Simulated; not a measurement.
# Scatterers in a linear Zn chain, part 3 of 5

Which defect blocks the current most, and in which spin?

DFT PBEsol, plane waves, PAW; relaxation of a chain's period (the session's first sound run).

So far. Step 3 (The perfect wire): At the computed energy nearest the Fermi level there are 1 channel a spin, and the thermal average gives 0.681 G₀. Step 4 (Relaxing the junction, 15 atoms, defect Li placed at …): The largest force component on a free atom ends at 0.008 eV/Å, under the limit of 0.03. Li ends nearest to Zn at 2.68 Å, Zn at 2.77 Å and Zn at 2.77 Å. 3 atoms of the wire itself, hydrogen apart, moved by over 0.45 Å, up to 0.69 Å.

**5. Transmission between the leads, 15 atoms, defect Li placed at the side, top site**

This step: DFT PBEsol, plane waves, PAW; transmission of a junction in a chain.

The cell is now read as a scatterer between two semi-infinite leads, named by two sites one period apart. The scattering states in its self-consistent potential are matched to the leads' states at each energy. One point across is taken, as for a wire in vacuum.

Input file input.yaml:

```yaml
crystal:
  lattice:
    - [7.5, 0.0, 0.0]
    - [0.0, 7.5, 0.0]
    - [0.0, 0.0, 34.932949596]
  atoms:
    - { symbol: Zn, position: [0.5, 0.5, 0.0] }
    - { symbol: Zn, position: [0.5, 0.5, 0.071428571] }
    - { symbol: Zn, position: [0.5, 0.5, 0.142857143] }
    - { symbol: Zn, position: [0.5, 0.5, 0.214285714] }
    - { symbol: Zn, position: [0.5, 0.5051707785, 0.2885243343] }
    - { symbol: Zn, position: [0.5, 0.503192943, 0.3626746369] }
    - { symbol: Zn, position: [0.5, 0.5586885928, 0.4343311829] }
    - { symbol: Zn, position: [0.5, 0.4074301792, 0.5] }
    - { symbol: Zn, position: [0.5, 0.5586885928, 0.5656688171] }
    - { symbol: Zn, position: [0.5, 0.503192943, 0.6373253631] }
    - { symbol: Zn, position: [0.5, 0.5051707785, 0.7114756657] }
    - { symbol: Zn, position: [0.5, 0.5, 0.785714286] }
    - { symbol: Zn, position: [0.5, 0.5, 0.857142857] }
    - { symbol: Zn, position: [0.5, 0.5, 0.928571429] }
    - { symbol: Li, position: [0.5, 0.7648445079, 0.5] }
kpoints:
  mp_grid: { grid: [1, 1, 4] }
scf:
  occupations: { method: fermi_dirac, width: 0.05 }
hamiltonian:
  xc: pbesol
output:
  transmission:
    e_range: [-2, 2]
    de: 0.035
    kmesh: [1, 1]
    reduced_basis: true
    leads: [[13, 0]]
  dos: { projected: true, e_range: [-4, 3] }
  write_potential: true
  write_density: true
  volumetric_format: npy
  elf: true
```

Command:

```
$ dft run input.yaml --threads 4 --pin off --max-ram 8192MiB --backend cpu --events-out ev --progress --plain --runs-dir out
```

Numbers of over 12 decimals in the logs are rounded to 6 here.

Log:

```text
[...]
Crystal: 15 atoms, lattice volume = 1964.978 Å³
Basis set: ecut = 420 eV, 38469 PW (Γ)
Bands: 103, of which v1, the nominal top of the filled ones, is band 86 counted from 1 (85 counted from 0)
Symmetry: 4 space group operations
[...]
k-points: 3 of 4
[...]
SCF iter   1: F=—  HF=-46117.088886 eV  |F-HF|=—  |Δ(HF+E_count)|=         —  Δρ=3.24e-3  dr2=2.31e0  ethr=1.77e-3  ⟨swp⟩=12.7  Hψ=1567  notcnv=0
[...]
SCF iter  13: F=-46116.926518 eV  HF=-46116.926518 eV  |F-HF|=2.24e-8  |Δ(HF+E_count)|=   1.12e-8  Δρ=7.24e-7  dr2=3.91e-8  ethr=5.85e-11  ⟨swp⟩=8.3  Hψ=820  notcnv=0
SCF 1 converged in 13 iterations: F = -46116.926518 eV  dr2 = 3.91e-8
[...]
transmission: 44 of 264 steps passed
transmission: 88 of 264 steps passed
[...]
transmission: 264 of 264 steps passed
WARN: The output density's exchange-correlation potential varies sharply where the density is thin. Do not read a vacuum level from v_tot or v_xc, or from such a field of the output density. On a cell that repeats whose density bears no net charge and no dipole along the vacuum's axis use v_es (v_loc + v_h of the components); under efield.dipole_correction with no amplitude use v_es + v_field, which holds any externa [...]
Second SCF, for the conductance: iteration 1, dr2 1.109e-1 eV
Second SCF, for the conductance: iteration 2, dr2 5.421e-3 eV
Second SCF, for the conductance: iteration 3, dr2 4.030e-4 eV
Second SCF, for the conductance: iteration 4, dr2 2.789e-4 eV
Second SCF, for the conductance: iteration 5, dr2 1.674e-5 eV
Second SCF, for the conductance: iteration 6, dr2 5.103e-6 eV
Second SCF, for the conductance: iteration 7, dr2 1.759e-6 eV
Second SCF, for the conductance: iteration 8, dr2 7.477e-7 eV
Second SCF, for the conductance: iteration 9, dr2 3.626e-7 eV
Second SCF, for the conductance: iteration 10, dr2 5.514e-8 eV
transmission: 44 of 264 steps passed
transmission: 88 of 264 steps passed
[...]
transmission: 264 of 264 steps passed
SCF converged after 13 iterations
Free energy (F): -46116.926518 eV
[...]
Internal energy: -46116.821371 eV  (E = F + TS)
E sigma→0 (E₀):  -46116.873945 eV
Entropy (-TS):   -0.105147 eV (-7.010 meV/atom)
Fermi energy:    -1.026145 eV
[...]
--- Band table (eV) ---
  k-point 0: bands = [... 82 lower, -2.2614, -2.2112, -1.3314, -0.9069, -0.8990, -0.8574, -0.7232, -0.7134, ... 13 higher]
  k-point 1: bands = [... 82 lower, -2.5798, -1.9205, -1.3284, -0.9715, -0.9047, -0.9010, -0.7570, -0.7109, ... 13 higher]
  k-point 2: bands = [... 82 lower, -2.9126, -1.7572, -1.3198, -1.1014, -0.9040, -0.9024, -0.7743, -0.6923, ... 13 higher]
--- Transmission ---
  basis      : 497 plane waves across, 44 finite elements along
  points     : 1, standing for a mesh of 1 x 1
  unconverged: the k-mesh may be too coarse, since an axis without vacuum has one point: set a kmesh with more there, and mesh_tolerance
  filling    : by the input's occupations and mesh, since a second SCF (10 iterations) under fermi_dirac of width 0.025852 eV on a mesh of 1 x 1 x 9 was given up (it leaves the leads farther from neutral, as where the junction pins its level). The conductance of leads with a gap can be off by orders of magnitude
[...]
crystal 0  : Zn1, at the sites [13, 0], period 2.4952 Å, over 17.47 Å; its Hamiltonian steps by up to 14.1 meV
[...]
filled         : 21.8 meV over the level at which it is neutral
    channels       : 0.000000e0 a spin
[...]
slowest decay  : 0.0201 /Å at (0.0000, 0.0000)
  junction   : crystal 0 to crystal 0, 0.55 to 32.99 Å
    transmission   : 0.000000e0 a spin
    error estimate : 0.000000e0 a spin from the reduction of the transverse basis, at the most 5.194276e-4 at 1.955000 eV
    conductance    : 1.5444e13 S/m² at 300 K (1.5438e13 on every other energy)
    error estimate : 0.0 % from the energy spacing and 0.0 % from band edges of the leads and from resonances (wavevectors taken as independent; lower de), 0.1 % from the reduction of the transverse basis, 94.0 % from the steps of its leads' Hamiltonians or their offsets (lay more layers), 95.6 % from the distance to neutral
    resistance     : 4.0809e-2 Ω µm² beyond half of each lead's own
```

The job ended after 63 s (4 threads of AMD EPYC 9B45 (Zen 5), shared host; peak memory 4.1 GiB).

Numbers from this step:

| Quantity | Value |
| --- | --- |
| energy at zero smearing | -46116.8739 eV |
| transmission at the energy nearest the Fermi level, one spin | 0 |
| channels at the energy nearest the Fermi level, one spin | 0 |
| step of the lead's Hamiltonian | 14.1 meV |
| slowest decay in the lead at the energy nearest the Fermi level | 0.0201 Å⁻¹ |
| conductance of the junction | 0.1121 G₀ |

Transmission, one spin against energy, zero at the Fermi level:

```
energy (eV)  transmission, one spin
     -2.000                   1.000
     -1.895                   0.998
     -1.790                   0.997
     -1.685                   0.997
     -1.615                   0.997
     -1.510                   0.999
     -1.405                   1.000
     -1.300                   0.997
     -1.195                   0.983
     -1.090                   0.949
     -0.985                   0.882
     -0.915                   0.816
     -0.810                   0.680
     -0.705                   0.512
     -0.600                   0.329
     -0.495                   0.160
     -0.390                  0.0363
     -0.285                 0.00564
     -0.215                  0.0931
     -0.110                   0.639
     -0.075                   0.968
     -0.005                       0
      0.100                 0.00362
      0.205                  0.0475
      0.310                    1.04
      0.415                   0.523
      0.485                   0.807
      0.590                    1.38
      0.695                    1.48
      0.800                    1.59
      0.905                    1.72
      1.010                    1.83
      1.080                    2.14
      1.115                    1.63
      1.185                    1.83
      1.290                    2.15
      1.395                    2.25
      1.500                    2.28
      1.605                    2.30
      1.710                    2.30
      1.815                    2.29
      1.885                    2.29
```

The open channels of the lead, one spin by energy, zero at the Fermi level:

```csv
energy (eV),"open channels of the lead, one spin"
-2.000,1
-1.895,1
-1.790,1
-1.685,1
-1.615,1
-1.510,1
-1.405,1
-1.300,1
-1.195,1
-1.090,1
-0.985,1
-0.915,1
-0.810,1
-0.705,1
-0.600,1
-0.495,1
-0.390,1
-0.285,1
-0.215,1
-0.110,1
-0.005,0
0.100,2
0.205,2
0.310,2
0.415,2
0.485,2
0.590,2
0.695,2
0.800,2
0.905,2
1.010,2
1.115,3
1.185,3
1.290,3
1.395,3
1.500,3
1.605,3
1.710,3
1.815,3
1.885,3
```

Projected DOS an atom over height of the atomic layer and energy from the Fermi level. Layers: Zn Zn Zn Zn Zn Zn Zn LiZn Zn Zn Zn Zn Zn Zn (hydrogen named only where alone); broadened by a Gaussian of 0.15 eV, since few k-points sample the long cell.

Ten even steps from '_' (0.00 states/eV) to '@' (1.02 states/eV), each cell a mean:
```
::::::........++........::::
......______..@@..______....
______________--____________
____________________________
____________________________
______________..____________
......________==________....
........______==______......
______________::____________
______....::..::..::....____
____......................__
............::..::..........
............::..::..........
............................
..........::::__::::........
....::....::::__::::....::..
::......::..........::......
::::..::::::::..::::::::..::
::::::::::::::..::::::::::::
::::::::::--::..::--::::::::
::::::::::--::..::--::::::::
::::::::==::==__==::==::::::
```
Columns: height of the atomic layer (Å) from 0 to 32.4 (not evenly spaced); rows upwards: energy from the Fermi level (eV) from -3.98 to 1.47.

Electrostatic potential energy in the cb plane at fractional x = 0.500, with atoms of Zn and Li within 0.2 Å of it. With pseudopotentials it is smooth inside the atoms' cores, unlike the true potential.

Ten even steps from '0' (-43 eV) to '9' (2 eV), each cell a mean:
```
99999999999999999999999999999999999999999999
99999999999999999999988899999999999999999999
99999999999999999999876789999999999999999999
99999999999999999999742478999999999999999999
99999999999999999999730268999999999999999999
99999999999999988999853479998899999999999999
98899999889999754689987899864579999889999988
75468998556898410269999999720137986557998655
41026984102687200058998899610026862014897300
20015873000487300268864588620037851002785100
30016883001589743588510158864468961003886200
64358997434899988898400038998899985336998533
88889999888999999998510148999999998889999888
99999999999999999999853579999999999999999999
99999999999999999999988899999999999999999999
99999999999999999999999999999999999999999999
99999999999999999999999999999999999999999999
99999999999999999999999999999999999999999999
99999999999999999999999999999999999999999999
99999999999999999999999999999999999999999999
```
Columns run along c (16.0 Å, from fractional 0.27 to 0.73 of the cell; values clipped at the 3rd and 97th percentile), rows up along b (7.5 Å). Atoms in or near the plane, at fractional coordinates: Zn at (0.29, 0.51), Zn at (0.36, 0.50), Zn at (0.43, 0.56), Zn at (0.50, 0.41), Zn at (0.57, 0.56), Zn at (0.64, 0.50), Zn at (0.71, 0.51), Li at (0.50, 0.76).

Valence density in the cb plane at fractional x = 0.500, with atoms of Zn and Li within 0.2 Å of it. It is the smooth field of the valence electrons, not physical close to the nuclei.

Values in e/Å³, 11 rows by 16 columns, each cell a mean:
```
 0  0  0  0  0  0  0  0  0  0  0  0  0  0  0  0
 0  0  0  0  0  0  0  0  0  0  0  0  0  0  0  0
 0  0  0  0  0  0  0  1  3  0  0  0  0  0  0  0
 0  0  0  0  0  1  0  0  0  0  1  0  0  0  0  0
 4  1  0  4  0 11  6  0  0  1 16  1  2  2  0  4
14  3  1 16  0  3  2  1  3  0  4  0  8  9  0 16
 1  0  0  1  0  0  0  3 14  0  0  0  1  1  0  1
 0  0  0  0  0  0  0  0  1  0  0  0  0  0  0  0
 0  0  0  0  0  0  0  0  0  0  0  0  0  0  0  0
 0  0  0  0  0  0  0  0  0  0  0  0  0  0  0  0
 0  0  0  0  0  0  0  0  0  0  0  0  0  0  0  0
```
Columns run along c (16.0 Å, from fractional 0.27 to 0.73 of the cell), rows up along b (7.5 Å). Atoms in or near the plane, at fractional coordinates: Zn at (0.29, 0.51), Zn at (0.36, 0.50), Zn at (0.43, 0.56), Zn at (0.50, 0.41), Zn at (0.57, 0.56), Zn at (0.64, 0.50), Zn at (0.71, 0.51), Li at (0.50, 0.76).

ELF in the cb plane at fractional x = 0.500, with atoms of Zn and Li within 0.2 Å of it. It is the smooth field of the valence electrons, not physical close to the nuclei.

Values in units of 1e-1, 11 rows by 16 columns, each cell a mean:
```
0.0 0.0 0.0 0.0 0.2 1.3 3.3 0.6 0.1 2.7 2.3 0.4 0.0 0.0 0.0 0.0
0.4 0.4 0.2 0.3 0.9 4.3 8.4 1.9 3.4 6.1 6.3 1.8 0.4 0.2 0.3 0.4
1.9 2.1 1.5 1.6 2.6 4.4 7.3 3.9 6.7 5.9 5.2 3.3 1.8 1.4 1.8 2.0
2.7 3.5 3.4 2.6 4.1 2.4 3.8 4.0 2.3 5.5 2.2 3.6 3.1 2.7 4.0 2.6
1.4 2.6 3.3 1.2 3.7 0.8 1.5 4.6 3.7 3.5 0.1 3.2 2.0 1.8 4.0 1.1
0.5 2.0 2.8 0.2 3.7 1.5 2.0 2.5 1.5 3.0 1.0 3.6 1.2 1.0 3.7 0.2
2.1 3.1 3.6 1.9 4.3 2.8 3.3 1.7 0.5 3.5 2.4 4.4 2.5 2.4 4.2 1.9
2.5 3.0 3.1 3.0 3.8 2.1 4.2 3.4 2.4 4.8 2.3 3.1 3.4 2.9 3.2 2.5
1.0 1.0 1.0 1.7 1.6 0.9 5.1 6.6 6.1 6.7 1.8 1.1 1.9 1.3 0.9 1.0
0.1 0.1 0.1 0.3 0.2 0.2 2.7 6.2 6.7 4.5 0.7 0.2 0.3 0.2 0.1 0.1
0.0 0.0 0.0 0.0 0.0 0.0 0.0 0.2 0.4 0.0 0.0 0.0 0.0 0.0 0.0 0.0
```
Columns run along c (16.0 Å, from fractional 0.27 to 0.73 of the cell), rows up along b (7.5 Å). Atoms in or near the plane, at fractional coordinates: Zn at (0.29, 0.51), Zn at (0.36, 0.50), Zn at (0.43, 0.56), Zn at (0.50, 0.41), Zn at (0.57, 0.56), Zn at (0.64, 0.50), Zn at (0.71, 0.51), Li at (0.50, 0.76).

By hand: the program gives 1.5444 × 10^13 S/m² over the cell's cross-section of 56.25 Å² = 5.625 × 10^-19 m², so one cell conducts 8.687 × 10^-6 S. Divided by G0 = 2e²/h = 7.748 × 10^-5 S this is 0.112 G0, a resistance of 115 kΩ.

The conductance is 0.112 G₀, with 0 channels a spin open in the lead; the transmission at the nearest energy alone would give 0 G₀, so T(E) varies within the thermal window. The lead's Hamiltonian steps by 14.1 meV, which the program lets pass, though it counts in the error estimate. The largest term of the program's error estimate is 96 %.

**6. The open system, 14 atoms, defect one atom moved sideways, not relaxed**

System of this step: linear Zn chain, one atom moved sideways, not relaxed. The cell holds 14 atoms: 14 Zn. Its edges and angles: a = 7.500 Å, b = 7.500 Å, c = 34.933 Å, α = 90.0°, β = 90.0°, γ = 90.0°. Regions: held atoms, 8 atoms (8 Zn); free atoms, 6 atoms (6 Zn). Vacuum lies along a and b. The structure's axis is c.

The transmission is computed for this geometry in the same way.

Input file input.yaml:

```yaml
crystal:
  lattice:
    - [7.5, 0.0, 0.0]
    - [0.0, 7.5, 0.0]
    - [0.0, 0.0, 34.932949596]
  atoms:
    - { symbol: Zn, position: [0.5, 0.5, 0.0] }
    - { symbol: Zn, position: [0.5, 0.5, 0.071428571] }
    - { symbol: Zn, position: [0.5, 0.5, 0.142857143] }
    - { symbol: Zn, position: [0.5, 0.5, 0.214285714] }
    - { symbol: Zn, position: [0.5, 0.5, 0.285714286] }
    - { symbol: Zn, position: [0.5, 0.5, 0.357142857] }
    - { symbol: Zn, position: [0.5, 0.5, 0.428571429] }
    - { symbol: Zn, position: [0.553333333, 0.5, 0.5] }
    - { symbol: Zn, position: [0.5, 0.5, 0.571428571] }
    - { symbol: Zn, position: [0.5, 0.5, 0.642857143] }
    - { symbol: Zn, position: [0.5, 0.5, 0.714285714] }
    - { symbol: Zn, position: [0.5, 0.5, 0.785714286] }
    - { symbol: Zn, position: [0.5, 0.5, 0.857142857] }
    - { symbol: Zn, position: [0.5, 0.5, 0.928571429] }
kpoints:
  mp_grid: { grid: [1, 1, 4] }
scf:
  occupations: { method: fermi_dirac, width: 0.05 }
hamiltonian:
  xc: pbesol
output:
  transmission:
    e_range: [-2, 2]
    de: 0.035
    kmesh: [1, 1]
    reduced_basis: true
    leads: [[13, 0]]
  dos: { projected: true, e_range: [-4, 3] }
  write_potential: true
  write_density: true
  volumetric_format: npy
```

Log:

```text
[...]
Crystal: 14 atoms, lattice volume = 1964.978 Å³
Basis set: ecut = 420 eV, 38469 PW (Γ)
Bands: 101, of which v1, the nominal top of the filled ones, is band 84 counted from 1 (83 counted from 0)
Symmetry: 4 space group operations
[...]
k-points: 3 of 4
[...]
SCF iter   1: F=—  HF=-45914.718372 eV  |F-HF|=—  |Δ(HF+E_count)|=         —  Δρ=3.48e-3  dr2=4.10e-1  ethr=1.77e-3  ⟨swp⟩=14.0  Hψ=1515  notcnv=0
[...]
SCF iter  10: F=-45914.607560 eV  HF=-45914.607560 eV  |F-HF|=9.10e-9  |Δ(HF+E_count)|=   4.99e-8  Δρ=9.22e-7  dr2=3.69e-8  ethr=5.95e-11  ⟨swp⟩=4.7  Hψ=813  notcnv=0
SCF 1 converged in 10 iterations: F = -45914.607560 eV  dr2 = 3.69e-8
[...]
transmission: 44 of 264 steps passed
transmission: 88 of 264 steps passed
[...]
transmission: 264 of 264 steps passed
[...]
Second SCF, for the conductance: iteration 1, dr2 7.963e-3 eV
Second SCF, for the conductance: iteration 2, dr2 1.128e-3 eV
Second SCF, for the conductance: iteration 3, dr2 4.344e-4 eV
Second SCF, for the conductance: iteration 4, dr2 2.764e-4 eV
Second SCF, for the conductance: iteration 5, dr2 3.128e-5 eV
Second SCF, for the conductance: iteration 6, dr2 4.584e-6 eV
Second SCF, for the conductance: iteration 7, dr2 9.076e-7 eV
Second SCF, for the conductance: iteration 8, dr2 4.098e-7 eV
Second SCF, for the conductance: iteration 9, dr2 1.777e-7 eV
Second SCF, for the conductance: iteration 10, dr2 5.068e-8 eV
transmission: 44 of 264 steps passed
transmission: 88 of 264 steps passed
[...]
transmission: 264 of 264 steps passed
SCF converged after 10 iterations
Free energy (F): -45914.607560 eV
[...]
Internal energy: -45914.504075 eV  (E = F + TS)
E sigma→0 (E₀):  -45914.555817 eV
Entropy (-TS):   -0.103485 eV (-7.392 meV/atom)
Fermi energy:    -0.983487 eV
[...]
--- Band table (eV) ---
  k-point 0: bands = [... 80 lower, -3.6001, -2.2363, -2.1964, -0.9453, -0.8744, -0.8681, -0.7366, -0.7350, ... 13 higher]
  k-point 1: bands = [... 80 lower, -3.2851, -2.5866, -1.8378, -1.1211, -0.8620, -0.8598, -0.7873, -0.7847, ... 13 higher]
  k-point 2: bands = [... 80 lower, -2.9576, -2.9294, -1.4864, -1.4362, -0.8430, -0.8429, -0.8225, -0.8187, ... 13 higher]
--- Transmission ---
  basis      : 497 plane waves across, 44 finite elements along
  points     : 1, standing for a mesh of 1 x 1
[...]
filled         : 9.8 meV over the level at which it is neutral
    channels       : 0.000000e0 a spin
[...]
slowest decay  : 0.0064 /Å at (0.0000, 0.0000)
  junction   : crystal 0 to crystal 0, 0.55 to 32.99 Å
    transmission   : 0.000000e0 a spin
[...]
conductance    : 6.6148e13 S/m² at 300 K (6.5855e13 on every other energy)
[...]
resistance     : 3.0578e-3 Ω µm² beyond half of each lead's own
```

The job ended after 56 s (4 threads; peak memory 3.9 GiB; 3.4 min of CPU time).

This step gave:

| Property | Result |
| --- | --- |
| energy at zero smearing | -45914.5558 eV |
| step of the lead's Hamiltonian | 2.5 meV |
| slowest decay in the lead at the energy nearest the Fermi level | 0.0064 Å⁻¹ |
| conductance of the junction | 0.4802 G₀ |

The transmission, one spin by energy, zero at the Fermi level:

energy (eV), transmission, one spin and a bar:
```
   -2.000       1.00 ##########
   -1.895       1.00 ##########
   -1.790       1.00 ##########
   -1.685       0.99 ##########
   -1.615       0.99 ##########
   -1.510       0.99 ##########
   -1.405       0.99 ##########
   -1.300       0.99 ##########
   -1.195       0.99 ##########
   -1.090       0.99 ##########
   -0.985       0.99 ##########
   -0.915       0.99 ##########
   -0.810       0.99 ##########
   -0.705       0.99 ##########
   -0.600       0.99 ##########
   -0.495       0.99 ##########
   -0.390       0.98 ##########
   -0.285       0.98 ##########
   -0.215       0.98 ##########
   -0.110       0.98 ##########
   -0.005       0.00 
    0.100       1.36 ##############
    0.205       1.76 ##################
    0.310       1.93 ####################
    0.415       1.97 ####################
    0.485       1.98 ####################
    0.590       1.98 ####################
    0.695       1.98 ####################
    0.800       1.98 ####################
    0.905       1.96 ####################
    1.010       1.86 ###################
    1.115       2.63 ###########################
    1.185       2.75 ############################
    1.290       2.84 #############################
    1.395       2.89 #############################
    1.500       2.92 ##############################
    1.605       2.94 ##############################
    1.710       2.95 ##############################
    1.815       2.96 ##############################
    1.885       2.96 ##############################
```

Table of open channels of the lead, one spin by energy, zero at the Fermi level:

(Unchanged from step 5.)

Projected DOS an atom over height of the atomic layer and energy from the Fermi level. Layers: Zn Zn Zn Zn Zn Zn Zn Zn Zn Zn Zn Zn Zn Zn (hydrogen named only where alone); broadened by a Gaussian of 0.15 eV, since few k-points sample the long cell.

Ten even steps from '0' (0.006 states/eV) to '9' (0.323 states/eV), each cell a mean:
```
55555444445555
33333334333333
00011111111100
00000000000000
00000000000000
00000000000000
11111000001111
22221111111222
11222333332221
12334332334332
22344332334432
54322345432234
65334544454335
54334544454334
34654456544564
45654566654565
55665566655665
76676667666766
76676677766766
78778778778778
88888889888888
98989989899898
```
Columns: height of the atomic layer (Å) from 0 to 32.4; rows upwards: energy from the Fermi level (eV) from -3.98 to 1.47.

The conductance is 0.480 G₀, with 0 channels a spin open in the lead; the transmission at the nearest energy alone would give 0 G₀, so T(E) varies within the thermal window. The lead's Hamiltonian steps by 2.5 meV, which the program lets pass, though it counts in the error estimate. The largest term of the program's error estimate is 13 %.

(Continued in part 4 of 5.)

[Logs are printed without paths, hosts, clocks, repeated set-up lines and the standing remarks that a program may print on its own settings, such as how far it seeks lower states.]

[Hosts, paths, dates, database ids (printed as entryN), source tags and the programs' standing remarks are cut or masked in the printed files.]
